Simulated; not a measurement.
Computed results, one entry a study.

```json
{"subject": "AlSiPb (built on the sites of a database entry of SrAlSi): the cell at rest", "lattice_ang": [[4.2501, -0.0, 0.0], [-2.125, 3.6807, 0.0], [0.0, 0.0, 4.3372]], "atoms": [["Pb", 1.0, 0.0, 0.0], ["Al", 0.6667, 0.3333, 0.5], ["Si", 0.3333, 0.6667, 0.5]], "method": "DFT PBEsol, scalar-relativistic, plane waves, PAW", "program": "unnamed code", "settings_of_one_run": "cutoff 420 eV, 10×10×8 k-mesh, Methfessel-Paxton occupations, smearing width 0.15 eV", "cost": "4 runs, 12 s in all on 8 threads of Arm Neoverse V2, shared host (the runs of this entry)", "notes": "The structure was built from a prototype and need not be the compound’s stable phase. The runs are without spin polarisation, although the cell has an odd electron count. Spin-orbit coupling is left out, which can matter for the heavy elements here. The starting cell was built on a prototype and not taken from a measurement, so the phase need not exist.", "results": {"space_group_after_relaxation_within_0p01_a": "P-6m2", "lattice_constant_a": "4.250 Å", "lattice_constant_b": "4.250 Å", "lattice_constant_c": "4.337 Å", "volume_per_atom": "22.6 Å³"}}
```

[Logs are printed without paths, hosts, clocks, repeated set-up lines and the standing remarks that a program may print on its own settings, such as how far it seeks lower states.]

[Hosts, paths, dates, database ids (printed as entryN), source tags and the programs' standing remarks are cut or masked in the printed files.]
